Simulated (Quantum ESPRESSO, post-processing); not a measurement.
# CsPbCl3 (cubic perovskite type): gap and tunnelling decay against the lattice constant, part 4 of 4

Aim: the equilibrium lattice constant of CsPbCl3 (cubic perovskite type), and how gap and tunnelling decay along [001] change around it.

Quantum ESPRESSO 7.5; plane-wave DFT, PBE, GBRV ultrasoft pseudopotentials.

So far. Step 6 (Self-consistent run, a = 5.804 Å): The run needed 8 iterations to bring the estimated error under 1e-09 Ry.

## Step 10: Self-consistent run, a = 6.152 Å

Input file a4.scf.in:

```
&control
  prefix = 'a4.scf'
  outdir = './out'
  pseudo_dir = './pseudo'
  calculation = 'scf'
  tprnfor = .true.
/
&system
  ibrav = 0
  nat = 5
  ntyp = 3
  ecutwfc = 40
  ecutrho = 200
  occupations = 'fixed'
  nbnd = 26
/
&electrons
  conv_thr = 1e-09
  mixing_beta = 0.6
  electron_maxstep = 120
/
ATOMIC_SPECIES
  Cs  132.9055  cs_pbe_v1.uspp.F.UPF
  Cl  35.4500  cl_pbe_v1.4.uspp.F.UPF
  Pb  207.2000  pb_pbe_v1.uspp.F.UPF
CELL_PARAMETERS angstrom
  6.15200000000000 0.00000000000000 0.00000000000000
  0.00000000000000 6.15200000000000 0.00000000000000
  0.00000000000000 0.00000000000000 6.15200000000000
ATOMIC_POSITIONS crystal
  Cs  0.000000000000 0.000000000000 0.000000000000
  Cl  0.500000000000 0.500000000000 0.000000000000
  Pb  0.500000000000 0.500000000000 0.500000000000
  Cl  0.500000000000 0.000000000000 0.500000000000
  Cl  0.000000000000 0.500000000000 0.500000000000
K_POINTS automatic
  6 6 6 0 0 0
```

The run is started by

```
OMP_NUM_THREADS=1 mpirun -n 4 pw.x -nk 4 -in a4.scf.in > a4.scf.out
```

What it wrote:

```text
[banner, memory and clock lines left out]
Program PWSCF v.7.5 starts
[...]
Message from routine setup:
[...]
number of electrons       =        44.00
     number of Kohn-Sham states=           26
     kinetic-energy cutoff     =      40.0000  Ry
     charge density cutoff     =     200.0000  Ry
[...]
number of k points=    20
[...]
Dense  grid:    74893 G-vectors     FFT dimensions: (  54,  54,  54)
[...]
negative rho (up, down):  6.169E-02 0.000E+00
     Starting wfcs are   34 randomized atomic wfcs
[...]
negative rho (up, down):  6.159E-02 0.000E+00
[...]
estimated scf accuracy    <       0.33577496 Ry
[...]
negative rho (up, down):  5.990E-02 0.000E+00
[...]
estimated scf accuracy    <       0.08309218 Ry
[...]
negative rho (up, down):  5.865E-02 0.000E+00
[...]
estimated scf accuracy    <       0.00251838 Ry
[...]
negative rho (up, down):  5.884E-02 0.000E+00
[...]
estimated scf accuracy    <       0.00005248 Ry
[...]
negative rho (up, down):  5.895E-02 0.000E+00
[...]
estimated scf accuracy    <       0.00000611 Ry
[...]
negative rho (up, down):  5.895E-02 0.000E+00
[...]
estimated scf accuracy    <       0.00000038 Ry
[...]
negative rho (up, down):  5.895E-02 0.000E+00
[...]
estimated scf accuracy    <       0.00000001 Ry
[...]
negative rho (up, down):  5.895E-02 0.000E+00
[...]
highest occupied, lowest unoccupied level (ev):     0.7018    3.3922
!    total energy              =    -327.62474476 Ry
     estimated scf accuracy    <          6.3E-10 Ry
[...]
one-electron contribution =    -125.61894092 Ry
     hartree contribution      =      79.14950480 Ry
     xc contribution           =    -121.76865862 Ry
     ewald contribution        =    -159.38665001 Ry
     convergence has been achieved in   8 iterations
     negative rho (up, down):  5.895E-02 0.000E+00
[...]
Total force =     0.000000     Total SCF correction =     0.000000
[...]
```

Run time: 17 s. Hardware: 4 MPI ranks of Intel Xeon Platinum 8375C at 2.90GHz (Ice Lake), shared host; peak memory 0.64 GiB.

Numbers from this step:

| Quantity | Value |
| --- | --- |
| free energy | -4457.5617 eV |
| valence top, on the run's zero | 0.7018 eV |
| conduction bottom, on the run's zero | 3.392 eV |
| gap by band count | 2.690 eV |

## Step 11: Complex bands with pwcond.x, a = 6.152 Å

Input file a4.cbs.in:

```
&inputcond
  outdir = './out'
  prefixl = 'a4.scf'
  band_file = 'a4.cbs'
  ikind = 0
  ewind = 4.0
  epsproj = 1e-05
  nz1 = 7
  energy0 = 7.02
  denergy = -0.27
/
3
  0.00000000 0.00000000 1.00000000
  0.50000000 0.00000000 1.00000000
  0.50000000 0.50000000 1.00000000
31
```

The run is started by

```
OMP_NUM_THREADS=1 mpirun -n 4 pwcond.x -in a4.cbs.in > a4.cbs.out
```

What it wrote:

```text
[banner, memory and clock lines left out]
Program PWCOND v.7.5 starts
[citation notice left out]

[...]
./out/a4.scf.save/

[...]
negative rho (up, down):  5.895E-02 0.000E+00
     Reading collected, re-writing distributed wavefunctions

===== INPUT FILE containing the left lead =====

     GEOMETRY:

     lattice parameter (alat)  =      11.6256  a.u.
     the volume                =    1571.2511 (a.u.)^3
     the cross section         =     135.1545 (a.u.)^2
     l of the unit cell        =       1.0000 (alat)
[...]
Right moving states:
   k1(2pi/a)   k2(2pi/a)   E-Ef (eV)
   0.1993196   0.0000000  -0.8100000
   0.1993196   0.0000000  -0.8100000
 Left moving states:
   k1(2pi/a)   k2(2pi/a)   E-Ef (eV)
  -0.1993196   0.0000000  -0.8100000
  -0.1993196   0.0000000  -0.8100000

---  E-Ef =   -1.0800000  k =    0.5000000   0.5000000
---  ie =         31  ik =          3
 Nchannels of the left tip =            2
 Right moving states:
   k1(2pi/a)   k2(2pi/a)   E-Ef (eV)
  -0.0569238  -0.0000000  -1.0800000
  -0.0569238  -0.0000000  -1.0800000
 Left moving states:
   k1(2pi/a)   k2(2pi/a)   E-Ef (eV)
   0.0569238  -0.0000000  -1.0800000
   0.0569238  -0.0000000  -1.0800000

[...]
```

The job ended after 11 min (4 MPI ranks; peak memory 0.57 GiB; 44 min of CPU time).

Numbers from this step:

- peak of the smallest κ at the zone centre: 0.228 Å⁻¹
- energy of the peak at the zone centre: 1.08 eV
- peak of the smallest κ at (1/2, 0): 0.206 Å⁻¹
- peak of the smallest κ at (1/2, 1/2): 0.179 Å⁻¹

K across = (0, 0) in the cell's reciprocal vectors; values within 0.0025 1/Å of each other count once, columns are sorted by size at each energy, a dash where no further value was kept. The Im kz of the slowest decaying states by energy, zero at the highest filled level of the SCF mesh:

| energy (eV) | decay 1 (Å⁻¹) | decay 2 (Å⁻¹) | decay 3 (Å⁻¹) |
| --- | --- | --- | --- |
| -1.08 | 0.215 | 0.317 | 0.426 |
| -0.81 | 0.222 | 0.247 | 0.314 |
| -0.27 | 0.178 | 0.475 | 0.575 |
| 0.00 | 0.2 | 0.508 | 0.624 |
| 0.54 | 0.223 | 0.536 | 0.66 |
| 0.81 | 0.227 | 0.538 | 0.667 |
| 1.35 | 0.225 | 0.529 | 0.668 |
| 1.62 | 0.219 | 0.518 | 0.663 |
| 1.89 | 0.209 | 0.504 | 0.656 |
| 2.43 | 0.176 | 0.465 | 0.633 |
| 2.70 | 0.15 | 0.441 | 0.618 |
| 3.24 | 0.026 | 0.378 | 0.582 |
| 3.51 | 0.337 | 0.56 | 0.616 |
| 4.05 | 0.219 | 0.507 | 0.553 |
| 4.32 | 0.094 | 0.474 | 0.516 |
| 4.59 | 0.06 | 0.437 | 0.469 |
| 5.13 | 0.132 | 0.337 | 0.369 |
| 5.40 | 0.262 | 0.296 | 0.614 |
| 5.94 | 0.128 | 0.167 | 0.216 |
| 6.21 | 0.148 | 0.189 | 0.355 |
| 6.75 | 0.146 | 0.204 | 0.213 |
| 7.02 | 0.131 | 0.144 | 0.238 |

## Step 12: The series side by side

Energy, gap and decay by lattice constant:

| a (Å) | energy over the lowest (eV a cell) | gap on the mesh (eV) | slowest κ at mid-gap (1/Å) | at k across | peak of κ at the zone centre (1/Å) |
| --- | --- | --- | --- | --- | --- |
| 5.456 | 0.302 | 1.54 | 0.102 | (1/2, 1/2) | - |
| 5.630 | 0.021 | 2.00 | 0.129 | (1/2, 1/2) | - |
| 5.804 | 0.000 | 2.34 | 0.149 | (1/2, 1/2) | - |
| 5.978 | 0.166 | 2.56 | 0.165 | (1/2, 1/2) | 0.225 |
| 6.152 | 0.464 | 2.69 | 0.177 | (1/2, 1/2) | 0.228 |

## Step 13: The arithmetic

Through 10 Å of barrier T ∝ exp(−2κd) is exp(−20 × 0.102) = 0.13 at a = 5.456 Å and exp(−20 × 0.177) = 0.029 at 6.152 Å, interfaces aside.

## Step 14: What came out

| Item | Value |
| --- | --- |
| lattice constant of least energy | 5.731 Å |
| at a = 5.456 Å: gap, slowest decay at mid-gap | 1.54 eV, 0.102 1/Å |
| at a = 5.630 Å: gap, slowest decay at mid-gap | 2.00 eV, 0.129 1/Å |
| at a = 5.804 Å: gap, slowest decay at mid-gap | 2.34 eV, 0.149 1/Å |
| at a = 5.978 Å: gap, slowest decay at mid-gap | 2.56 eV, 0.165 1/Å |
| at a = 6.152 Å: gap, slowest decay at mid-gap | 2.69 eV, 0.177 1/Å |

**Reading.** At a = 5.804 Å, the point nearest the energy minimum, the gap is 2.34 eV and the slowest state decays with κ = 0.149 1/Å at mid-gap (PBE, GBRV ultrasoft). A third-order Birch-Murnaghan fit puts the least energy at a = 5.731 Å. As the lattice grows from 5.46 to 6.15 Å the gap rises (1.54 to 2.69 eV) and the slowest decay at mid-gap rises (0.102 to 0.177 1/Å). Of the three points across the current, the slowest decay belongs to (1/2, 1/2) throughout. In a two-band model κ at mid-gap is 0.5123 √(m* E_g/4) with m* in electron masses; the values here ask for m* of 0.10 to 0.18, while κ/E_g runs from 0.064 to 0.066 1/(Å eV). κ at mid-gap is interpolated between grid points. Where the gap is indirect this mass is a fitting number, not a band mass. The cubic structure is imposed; its stability was not tested, and many such compounds tilt or take other structures. Only three points across the current were solved, and the gap is that of the SCF mesh. A semilocal gap is too small, and so are decay constants deep inside it. Spin-orbit coupling is left out; depending on the atoms that carry the levels of interest, it can split and shift them by tenths of an eV to an eV or more.

[Logs are printed without paths, hosts, clocks, repeated set-up lines and the standing remarks that a program may print on its own settings, such as how far it seeks lower states.]

[Hosts, paths, dates, database ids (printed as entryN), source tags and the programs' standing remarks are cut or masked in the printed files.]

[Maps of the electrostatic potential energy from the unnamed code leave out the sawtooth potential of an applied field or a dipole correction, so their vacuum need not be flat; planar profiles and work functions include it.]
